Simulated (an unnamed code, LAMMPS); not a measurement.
# Glassy 71P2O5-6Al2O3-18BaO-6Fe2O3 (mol %) (100 atoms) in motion, part 3 of 3

Aim: follow glassy 71P2O5-6Al2O3-18BaO-6Fe2O3 (mol %) (100 atoms) for a short time with forces from DFT, then look at structure and electrons in the last frame.

unnamed code; Kohn-Sham DFT, LDA, PAW (set soft_2), plane waves.

The cell: 24 P, 2 Al, 3 Ba, 2 Fe and 69 O. The quench rate of 10 K/ps far exceeds what a furnace or splat quench reaches. The starting topology of bonds comes from the classical model. Without a Hubbard term or exact exchange, open shells on Fe are likely too delocalised. Sampling is at Γ alone, for a cell whose shortest periodic width is 11 Å.

So far, density (g/cm³): step 5 (local order late in the run) 2.86.

**6. Single point at the last frame**

The last frame is solved again with fuller output, to read the electronic structure of a thermally displaced geometry.

input.yaml reads:

```yaml
crystal:
  lattice:
    - [11.20166, 0.0, 0.0]
    - [0.0, 11.20166, 0.0]
    - [0.0, 0.0, 11.20166]
  atoms:
    - { symbol: P, position: [0.11446, 0.53387, 0.06764] }
    - { symbol: P, position: [0.59111, 0.44594, 0.05855] }
    - { symbol: P, position: [0.41094, 0.22929, 0.02071] }
    - { symbol: P, position: [0.58567, 0.08698, 0.88089] }
    - { symbol: P, position: [0.81768, 0.56472, 0.3889] }
    - { symbol: P, position: [0.27229, 0.92514, 0.89589] }
    - { symbol: P, position: [0.92471, 0.73474, 0.09305] }
    - { symbol: P, position: [0.73615, 0.05829, 0.10925] }
    - { symbol: P, position: [0.3582, 0.17545, 0.48764] }
    - { symbol: P, position: [0.56348, 0.94945, 0.28366] }
    - { symbol: P, position: [0.8728, 0.81644, 0.84607] }
    - { symbol: P, position: [0.97158, 0.03837, 0.71481] }
    - { symbol: P, position: [0.62232, 0.71928, 0.42283] }
    - { symbol: P, position: [0.05723, 0.26153, 0.14104] }
    - { symbol: P, position: [0.75115, 0.21714, 0.70912] }
    - { symbol: P, position: [0.12843, 0.454, 0.79598] }
    - { symbol: P, position: [0.34074, 0.95428, 0.61704] }
    - { symbol: P, position: [0.09496, 0.86159, 0.28148] }
    - { symbol: P, position: [0.75752, 0.44927, 0.84086] }
    - { symbol: P, position: [0.3904, 0.56857, 0.4659] }
    - { symbol: P, position: [0.13688, 0.64156, 0.4348] }
    - { symbol: P, position: [0.61864, 0.29753, 0.49645] }
    - { symbol: P, position: [0.39574, 0.46042, 0.72937] }
    - { symbol: P, position: [0.91895, 0.00091, 0.44815] }
    - { symbol: Al, position: [0.76512, 0.31881, 0.23948] }
    - { symbol: Al, position: [0.31205, 0.06187, 0.23638] }
    - { symbol: Ba, position: [0.38914, 0.73537, 0.13998] }
    - { symbol: Ba, position: [0.54624, 0.76569, 0.75675] }
    - { symbol: Ba, position: [0.06598, 0.33975, 0.42913] }
    - { symbol: Fe, position: [0.92723, 0.61817, 0.64385], spin: -5.0 }
    - { symbol: Fe, position: [0.17074, 0.18982, 0.88756], spin: -5.0 }
    - { symbol: O, position: [0.81568, 0.44265, 0.32512] }
    - { symbol: O, position: [0.40493, 0.51716, 0.59349] }
    - { symbol: O, position: [0.43926, 0.95476, 0.21887] }
    - { symbol: O, position: [0.31083, 0.28524, 0.94794] }
    - { symbol: O, position: [0.57321, 0.02872, 0.38533] }
    - { symbol: O, position: [0.17019, 0.22629, 0.21856] }
    - { symbol: O, position: [0.49161, 0.67221, 0.45135] }
    - { symbol: O, position: [0.53619, 0.99741, 0.80512] }
    - { symbol: O, position: [0.50785, 0.19402, 0.91355] }
    - { symbol: O, position: [0.12533, 0.32411, 0.82275] }
    - { symbol: O, position: [0.0586, 0.50968, 0.69373] }
    - { symbol: O, position: [0.69685, 0.14533, 0.81305] }
    - { symbol: O, position: [0.77975, 0.33654, 0.74067] }
    - { symbol: O, position: [0.38131, 0.14094, 0.11478] }
    - { symbol: O, position: [0.27105, 0.65707, 0.49999] }
    - { symbol: O, position: [0.68788, 0.41636, 0.14349] }
    - { symbol: O, position: [0.6627, 0.9469, 0.18034] }
    - { symbol: O, position: [0.01558, 0.82197, 0.17437] }
    - { symbol: O, position: [0.04497, 0.68167, 0.5224] }
    - { symbol: O, position: [0.63518, 0.0431, 0.00181] }
    - { symbol: O, position: [0.87151, 0.14512, 0.69644] }
    - { symbol: O, position: [0.15853, 0.86439, 0.93613] }
    - { symbol: O, position: [0.6694, 0.61355, 0.34742] }
    - { symbol: O, position: [0.37135, 0.0967, 0.60873] }
    - { symbol: O, position: [0.05339, 0.19754, 0.02116] }
    - { symbol: O, position: [0.49556, 0.33463, 0.06911] }
    - { symbol: O, position: [0.71347, 0.18067, 0.16999] }
    - { symbol: O, position: [0.25957, 0.26581, 0.5203] }
    - { symbol: O, position: [0.92649, 0.95086, 0.81718] }
    - { symbol: O, position: [0.94461, 0.28035, 0.21946] }
    - { symbol: O, position: [0.97495, 0.11743, 0.44752] }
    - { symbol: O, position: [0.00651, 0.6189, 0.08951] }
    - { symbol: O, position: [0.79911, 0.95569, 0.41609] }
    - { symbol: O, position: [0.18716, 0.94535, 0.23899] }
    - { symbol: O, position: [0.74326, 0.82958, 0.875] }
    - { symbol: O, position: [0.15428, 0.74586, 0.32702] }
    - { symbol: O, position: [0.47406, 0.5493, 0.79206] }
    - { symbol: O, position: [0.95554, 0.79234, 0.96169] }
    - { symbol: O, position: [0.48136, 0.25374, 0.49329] }
    - { symbol: O, position: [0.45461, 0.88289, 0.60398] }
    - { symbol: O, position: [0.01041, 0.89774, 0.38885] }
    - { symbol: O, position: [0.90237, 0.64718, 0.32358] }
    - { symbol: O, position: [0.68554, 0.20654, 0.59851] }
    - { symbol: O, position: [0.83824, 0.5405, 0.52465] }
    - { symbol: O, position: [0.63738, 0.40342, 0.91459] }
    - { symbol: O, position: [0.3502, 0.10055, 0.37901] }
    - { symbol: O, position: [0.8544, 0.0065, 0.08324] }
    [... 16 atom lines left out ...]
    - { symbol: O, position: [0.41004, 0.33384, 0.72029] }
    - { symbol: O, position: [0.53595, 0.56508, 0.06442] }
    - { symbol: O, position: [0.37553, 0.48978, 0.36202] }
    - { symbol: O, position: [0.67792, 0.28966, 0.37904] }
    - { symbol: O, position: [0.86658, 0.44503, 0.91771] }
    - { symbol: O, position: [0.08432, 0.09229, 0.7572] }
magnetization:
  spin_polarized: true
kpoints:
  mp_grid: { grid: [1, 1, 1] }
hamiltonian:
  xc: lda
scf:
  occupations: { method: fermi_dirac, width: 0.05 }
  lower_state_search: "off"
output:
  forces: true
  stress: true
  populations: true
  dos:
    method: { smearing: { sigma: 0.15 } }
    de: 0.1
    projected: { site_lists: { Al: [Al], Ba: [Ba], Fe: [Fe], O: [O], P: [P] } }
  eigenvalues: true
  write_density: true
  write_potential: true
  volumetric_format: npy
  elf: true
```

The run is started by

```sh
> dft run input.yaml --threads 4 --pin off --max-ram 15872MiB --backend cpu --events-out ev --progress --plain --runs-dir out
```

Numbers of over 12 decimals in the logs are rounded to 6 here.

What it wrote:

```text
[...]
Crystal: 100 atoms, lattice volume = 1405.553 Å³
Basis set: ecut = 420 eV, 27609 PW (Γ)
Bands: 406, of which v1, the nominal top of the filled ones, is band 301 counted from 1 (300 counted from 0)
Symmetry: 1 space group operations
[...]
k-points: 1
[...]
Starting moments: Σ|m| = 10 μB on 2 of 100 sites
[...]
SCF iter   1: F=—  HF=-83073.888793 eV  |F-HF|=—  |Δ(HF+E_count)|=         —  Δρ=1.60e-1 (↑1.60e-1 ↓5.43e-2)  dr2=8.32e2  dr2_m=6.45e1  M=-0.018 μB ∫|m|=0.862 μB  β_m=0.30  ethr=3.10e-3  ⟨swp⟩=12.0  Hψ=5635  notcnv=0  defer=111
[...]
SCF iter  16: F=—  HF=-82970.931534 eV  |F-HF|=—  |Δ(HF+E_count)|=   1.61e-3  Δρ=7.30e-4 (↑1.77e-4 ↓7.30e-4)  dr2=1.62e-2  dr2_m=1.18e-3  M=-9.828 μB ∫|m|=9.892 μB  β_m=0.30  ethr=2.50e-7  ⟨swp⟩=2.0  Hψ=1223  notcnv=0  defer=193
[...]
spin-set hold released at iteration 16 (site moments' squared step at or under half its running peak, from the soft ceiling on): the magnetisation degrees of freedom join the quasi-Newton model from the next iteration; the mixer history was flushed
SCF iter  17: F=—  HF=-82970.951149 eV  |F-HF|=—  |Δ(HF+E_count)|=   1.96e-2  Δρ=6.75e-3 (↑6.75e-3 ↓1.25e-3)  dr2=9.65e-1  dr2_m=1.46e-1  M=-9.609 μB ∫|m|=9.675 μB  β_m=0.07  ethr=2.50e-7  ⟨swp⟩=3.0  Hψ=1277  notcnv=0  defer=193  recentre
[...]
SCF iter  37: F=-82970.946837 eV  HF=-82970.946837 eV  |F-HF|=2.62e-9  |Δ(HF+E_count)|=  7.71e-10  Δρ=4.53e-7 (↑4.53e-7 ↓1.48e-7)  dr2=4.51e-9  dr2_m=7.81e-10  M=-9.990 μB ∫|m|=10.075 μB  ethr=1.66e-11  ⟨swp⟩=30.5  Hψ=9160  notcnv=0
SCF 1 converged in 37 iterations: F = -82970.946837 eV  dr2 = 4.51e-9
[...]
SCF converged after 37 iterations
Magnetization: -9.9904 μB (296.0048 up, 305.9952 down)
Absolute magnetization: 10.0756 μB (∫|ρ↑−ρ↓|, with the PAW one-centre terms)
[...]
Per-site moments (μB) at R_I (Å): [(-0.000171831, 0.601468), (-0.000121962, 0.607254), (-0.00304556, 0.611832), (-0.000165288, 0.588338), (-0.00278704, [...]
Free energy (F): -82970.946837 eV
[...]
Internal energy: -82970.886531 eV  (E = F + TS)
E sigma→0 (E₀):  -82970.916684 eV
Entropy (-TS):   -0.060307 eV (-0.603 meV/atom)
Fermi energy:    3.808868 eV
[...]
--- Forces (eV/Å), atoms counted from 1 ---
  atom   1  P     -0.59994076    -0.83074951    -1.32609327
  atom   2  P     -0.81185126    -1.72799183    -3.34235036
  atom   3  P      0.92170251     3.43272865    -2.93254776
  atom   4  P      1.04074099     0.15568417     0.50089031
  atom   5  P      0.94904061    -0.09140971    -3.09924781
  atom   6  P     -0.25676989    -1.26789579    -1.69316922
  atom   7  P     -1.84258490     1.26096790     0.58562448
  atom   8  P     -0.93914793    -1.98180553     1.30365457
  atom   9  P     -0.34201799     3.86679792     4.28353110
  atom  10  P     -0.11425072    -1.01017363    -0.47202470
  atom  11  P      0.50759419     1.35466280     0.30020415
  atom  12  P     -1.97682904    -0.49447985     0.35981212
  atom  13  P     -1.18719666     2.01423523     0.24723495
  atom  14  P      1.97644847     0.68583580     1.53844235
[...]
atom  99  O     -1.11303885    -0.29629904    -0.75364383
  atom 100  O     -0.51688058     0.06685129    -0.79868852
  max |Σ_I F_I| component: 1.70e-4 eV/Å
--- Stress (GPa, compression-positive) ---
       -8.597484      -0.038467       1.296877
       -0.038467      -4.118715      -0.363340
        1.296877      -0.363340      -7.493710
  P = ⅓ Tr σ = -6.7366 GPa (-67.366 kbar)
--- Band table (eV) ---
[...]
--- Löwdin populations: 100 sites ---
  site symbol       q [e]    m [muB]
     0      P      2.7639    -0.0001
     1      P      2.8438    -0.0001
     2      P      2.8206    -0.0091
[...]
99      O      6.7628    -0.0824
  spilling = 0.016878 (of n_electrons = 602.000000)
```

The job ended after 2 min (4 threads of Arm Neoverse V2, shared host; peak memory 3.1 GiB; 7.8 min of CPU time).

Numbers from this run:

```yaml
free_energy: -82970.9468 eV
free_energy_per_atom: -829.7095 eV/atom
scf_cycles: 37
pressure: -6.737 GPa
r_m_s_force_component: 1.367 eV/Å
longest_force: 6.658 eV/Å
fermi_energy: 3.809 eV
levels_partly_filled_by_over_2_per_cent: 2
total_moment: -9.99 μB
absolute_moment: 10.08 μB
spilling_of_the_projection: 0.01688
```

Neighbours are counted within 2.11 Å (O-P), 3.29 Å (O-Ba), 2.23 Å (O-Al), 2.38 Å (O-Fe), the cutoffs taken from the dynamics.

Length of the force by element and coordination:

```csv
element,coordination,atoms,mean length of the force (eV/Å),spread,least,most
Al,all,2,1.02,0.0106,1.01,1.03
Al,4,1,1.03,0,1.03,1.03
Al,5,1,1.01,0,1.01,1.01
Ba,all,3,0.856,0.160,0.634,1.00
Ba,5,1,0.634,0,0.634,0.634
Ba,6,1,1.00,0,1.00,1.00
Ba,7,1,0.928,0,0.928,0.928
Fe,all,2,1.44,0.0925,1.34,1.53
Fe,4,1,1.34,0,1.34,1.34
Fe,5,1,1.53,0,1.53,1.53
O,all,69,1.76,1.02,0.284,5.47
O,1,11,2.10,1.02,0.434,4.57
O,2,53,1.72,1.03,0.284,5.47
O,3,5,1.42,0.557,0.533,2.27
P,all,24,3.06,1.35,1.12,6.66
```

Magnetic moments by element and coordination:

```csv
element,coordination,atoms,mean moment (μB),spread,least,most
Al,all,2,0,0,-1.0e-4,0
Al,4,1,0,0,0,0
Al,5,1,-1.0e-4,0,-1.0e-4,-1.0e-4
Ba,all,3,-6.0e-4,7.0e-4,-0.0015,-1.0e-4
Ba,5,1,-1.0e-4,0,-1.0e-4,-1.0e-4
Ba,6,1,-1.0e-4,0,-1.0e-4,-1.0e-4
Ba,7,1,-0.0015,0,-0.0015,-0.0015
Fe,all,2,-3.42,0.0224,-3.44,-3.40
Fe,4,1,-3.40,0,-3.40,-3.40
Fe,5,1,-3.44,0,-3.44,-3.44
O,all,69,-0.0196,0.0376,-0.186,2.0e-4
O,1,11,-0.0151,0.0275,-0.0959,-2.0e-4
O,2,53,-0.0217,0.0407,-0.186,2.0e-4
O,3,5,-0.0072,0.0061,-0.0154,-2.0e-4
P,all,24,-0.0016,0.0026,-0.01,0.0016
```

Density of states as counts of states in windows of 1 eV (from the Fermi level), total and the larger projections:

```csv
from (eV),to (eV),total up,total down,O p,P p,O s,Fe d
-10,-9,8.2,8.4,10.8,2.8,0.9,0.2
-9,-8,8.1,8.7,11.3,2.7,1.0,0.4
-8,-7,10.4,10.0,14.4,2.5,1.6,0.8
-7,-6,15.9,17.2,24.4,3.1,3.1,0.7
-6,-5,25.2,26.5,40.3,3.9,3.8,1.5
-5,-4,31.0,32.0,52.7,3.0,2.8,2.0
-4,-3,30.5,30.4,53.3,2.0,1.7,2.0
-3,-2,31.7,33.2,58.3,1.8,0.9,2.1
-2,-1,19.2,22.4,37.5,1.2,0.4,1.4
-1,0,8.4,9.5,16.0,0.3,0.2,0.9
0,1,6.9,0.0,1.3,0.1,0.1,5.2
1,2,2.2,0.0,0.4,0.0,0.1,1.5
2,3,1.8,0.9,0.3,0.1,0.5,0.6
3,4,1.9,2.1,0.6,0.5,0.7,0.0
4,5,10.1,10.4,3.7,3.6,2.5,0.0
```

Between -26 and -10 eV lie 196 more states.

The levels nearest the highest filled one (over half full), pooled over k-points and spins:

```csv
level less the highest filled one (eV),occupation
-0.549,1
-0.47,1
-0.391,1
-0.255,0.998
-0.237,0.997
0,0.756
0.115,0.236
0.277,0.012
0.447,0
0.677,0
0.780,0
0.843,0
```

Spin density in the bc plane at fractional x = 0.389, with atoms of P and Ba and O within 0.2 Å of it.

Ten even steps from '0' (-3.19 × 1e-2 e/Å³) to '9' (0.17 × 1e-2 e/Å³), each cell a mean:
```
99999888624789999999999998753699
98888998756899999999999998510489
98889999888999999999999999877899
99999999999999999999999999999999
99999999999999999999999999999999
99999999998899999999999999999999
99999999997899999999999999999999
99999999998899999999999999999999
99989999999999999999999999999999
99989999999999999999999999865799
99999999999999999999999999877899
99999999999999999999999999999999
99999999999999999999999999999999
99999999999999999999999999999999
99999999999999999999999999999999
99999999999999999999999999999999
99999999999999999999999999999999
99999999999999999999999999999999
99999999999999999999999999999999
99999999999999999999999999999999
99998799999999999999999999999999
99987899999999999999999999999999
99999999878999999999999999999999
99999999636899999999999999998999
```
Columns run along b (11.2 Å), rows up along c (11.2 Å). Atoms in or near the plane, at fractional coordinates: P at (0.57, 0.47), P at (0.46, 0.73), Ba at (0.74, 0.14), O at (0.52, 0.59), O at (0.14, 0.11), O at (0.10, 0.61), O at (0.87, 0.94), O at (0.49, 0.36).

Valence density in the bc plane at fractional x = 0.389, with atoms of P and Ba and O within 0.2 Å of it. It is the smooth field of the valence electrons, not physical close to the nuclei.

Ten steps, logarithmic in the rise over the least value, from '_' (0.0 e/Å³) to '@' (6.1 e/Å³), each cell a mean:
```
..__....::--==++**++==::..____________________..::==##@@@@##==::
..........::--==++++==::..______________________::==##@@@@%%++::
............::::----::..________......__________..--**####**==::
....__________..............::::----::....________..::------::..
..______________..--==================::..________......::::....
..____________..--**%%%%##++====++++==::..__________....::::::..
..........____..==##@@@@%%**----====--::..__________....::----::
----==++==::....--**%%%%**++++++++++--..__________..::--========
++**%%@@%%++::....----==----++##%%%%++--..________..--++****++==
++##@@@@%%++--::..........::++%%@@@@##==::________..--++******++
==++**####++==----::..____..==##%%%%**==--....____..::==++++====
::::--==++====++==--::..__..::==++**++====--::..____....::::::::
..::--==++====++==--....__..::==++==::--====::..________........
..--++****++====--::..__..::==**##**======--::..________________
::++##%%##++--::..______..==##@@@@##++==--::..__________________
::==**##**==::..________..==##@@@@##==--....________________....
----======::..__________..::++****++--..________________..::----
==--::::::..________________..::::::..__....::--::::....--==****
++==--::--::..________________________..::==++**++++--::==**####
==--==++****==::..____________________..==**********++----++****
::--++%%@@@@##==::......______________::==****==++**++--::::----
..::++%%@@@@##++==--::::..____________..--++********++::........
__..--++####**++====--::..____________..::--++++++==--::::....__
____..::==++==--==++==::..________________..::::::--==++++==::..
```
Columns run along b (11.2 Å), rows up along c (11.2 Å). Atoms in or near the plane, at fractional coordinates: P at (0.57, 0.47), P at (0.46, 0.73), Ba at (0.74, 0.14), O at (0.52, 0.59), O at (0.14, 0.11), O at (0.10, 0.61), O at (0.87, 0.94), O at (0.49, 0.36).

The cell holds a total moment of -9.99 μB; no search proves this magnetic order the lowest. Just under the Fermi level the largest share is O p (80 % of the projected weight), just over it Fe d (75 % of the projected weight).

A closer look about O32, which has 3 bonded neighbours where the commonest count for O is 2: 9 atoms, nearest first, numbered in the order of the input, with positions taken from that point.

```csv
atom,x,y,z,distance (Å),bonds,moment (μB),Fx,Fy,Fz (eV/Å)
O32,0.00,0.00,0.00,0.00,3,-0.01,0.77,0.73,0.98
P5,0.02,1.37,0.71,1.54,4,0.00,0.95,-0.09,-3.10
Al25,-0.57,-1.39,-0.96,1.78,5,0.00,0.54,-0.25,0.82
O98,-1.54,-1.71,0.60,2.38,2,0.00,0.21,-1.57,-0.70
O73,0.97,2.29,-0.02,2.49,1,-0.03,-1.30,-0.75,1.82
O75,0.25,1.10,2.24,2.50,2,-0.12,-0.16,0.66,-0.96
O47,-1.43,-0.29,-2.03,2.51,2,0.00,0.41,-0.21,0.12
O54,-1.64,1.91,0.25,2.53,2,0.00,2.83,-0.54,1.58
O61,1.44,-1.82,-1.18,2.61,3,-0.01,-0.23,-0.68,-1.04
```

The column of bonds counts only the pairs O-P within 2.11 Å, O-Ba within 3.29 Å, O-Al within 2.23 Å, O-Fe within 2.38 Å; other neighbours, such as metal atoms beside each other in a compound, aren't counted, and periodic images can show an atom twice.

**7. Summary of results**

| Property | Result |
| --- | --- |
| mean temperature, second half | 823.8 K |
| temperature swing, second half | 34.05 K |
| mean pressure, second half | -3.849 GPa |
| slope of the conserved energy against time, by least squares | 0.1199 meV/atom/ps |
| free energy per atom | -829.7095 eV/atom |
| pressure | -6.737 GPa |
| r.m.s. force component | 1.367 eV/Å |
| wall time of the 3 DFT runs | 55 min |

**Reading.** Over the second half of 80 fs the temperature averages 824 K with swings of 34 K r.m.s. The conserved energy stays within 0.20 meV/atom, peak to peak. The count of bonds goes from 131 in the first frame to 132 in the last, by one set of cutoffs: 1 pairs passed out of them and 2 came within. The run spans 0.08 ps, too short for its means to be equilibrium values. Counting bonds as in the table, 50 % of Al atoms have 4 and as many 5, 50 % of Fe atoms have 4 and as many 5 and 77 % of O atoms have 2 bonded neighbours. Counting bonds to P and Al alone, not to Fe, 52 % of the oxygens join two of these atoms and 48 % one. 2 levels are partly filled, by over 2 % (at Γ alone): no clear gap opens at this level. Levels of broken or missing bonds inside a gap of the host would look the same.

The cell holds a total moment of -9.99 μB; no search proves this magnetic order the lowest.

What to keep in mind: In the spin-polarised runs the search for a state of lower energy was switched off. The starting topology of bonds comes from the classical model; in DFT 1 of its 131 bonded pairs passed out of the cutoffs and 2 came within them. The run was spin polarised, started with 2 parallel moments, ending at -10.0 μB in the cell; that starting order needn't be the real material's, and it bears on forces, charges and levels. The stress is far from hydrostatic: its diagonal is -8.6, -4.1, -7.5 GPa, compression counted positive. The pressure of -6.7 GPa is that of one thermal frame at a volume set beforehand, without the kinetic term.

[Logs are printed without paths, hosts, clocks, repeated set-up lines and the standing remarks that a program may print on its own settings, such as how far it seeks lower states.]

[Hosts, paths, dates, database ids (printed as entryN), source tags and the programs' standing remarks are cut or masked in the printed files.]
